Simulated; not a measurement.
Computed results, one entry a study.

```
! title: ScAlSi in the AlB2 type: electron–phonon coupling and resistivity
! method: DFT PBE, scalar-relativistic, plane waves, PAW; PAW set soft_1
! program: unnamed code
! settings of one run: cutoff 420 eV, 9×9×9 k-mesh, Methfessel-Paxton occupations, smearing width 0.2 eV, 12×12×12 scattering mesh, 3×3×3 q-mesh, PAW set soft 1
! cost: 9 runs, 14 min in all on 4 threads of Arm Neoverse V1, shared host (the runs of this entry)
! notes: The structure was built from a prototype and need not be the compound’s stable phase. The program’s warnings: eigensolver not converged and phonon interpolation lacks quadrupole term. The resistivity is not converged: the component that moves most changes by 76 % between the two finest meshes at 300 K. The structure is a hand-built model. In the run quoted no mode is imaginary at the wavevectors of the 3×3×3 mesh; wavevectors off that mesh are interpolated. Only scattering by harmonic phonons counts; impurities, grain boundaries and thermal expansion are left out. The structure was built by hand as an ordered model, and its stability against other phases was not tested.
! run: PBE, q 3×3×3, k 9×9×9, scattering 12×12×12
! coupling constant λ: 0.144
! log mean phonon energy ħω_log: 20.9 meV
! states at the Fermi level: 0.263 states/eV/spin/cell
! resistivity at 300 K: 24.1, 24.1, 31.7 μΩ cm (xx, yy, zz)
! Drude plasma energy: 2.53, 2.53, 2.48 eV (xx, yy, zz)
! resistivity times mean free path: 43.8, 43.8, 37.0 × 10⁻¹⁶ Ω m² (xx, yy, zz)
! Hall coefficient at 300 K: 204, 204, 87 (field along x, y, z) × 10⁻¹¹ m³/C
! change between its two finest scattering meshes: λ 12 %, resistivity at 300 K 76 %
! time of that run: 9.1 min
CELL_PARAMETERS angstrom
4.11844 0.00000 0.00000
-2.05922 3.56668 0.00000
0.00000 0.00000 3.65133
ATOMIC_POSITIONS crystal
Sc 0.00000 0.00000 0.00000
Al 0.33333 0.66667 0.50000
Si 0.66667 0.33333 0.50000
```

[Logs are printed without paths, hosts, clocks, repeated set-up lines and the standing remarks that a program may print on its own settings, such as how far it seeks lower states.]

[Hosts, paths, dates, database ids (printed as entryN), source tags and the programs' standing remarks are cut or masked in the printed files.]
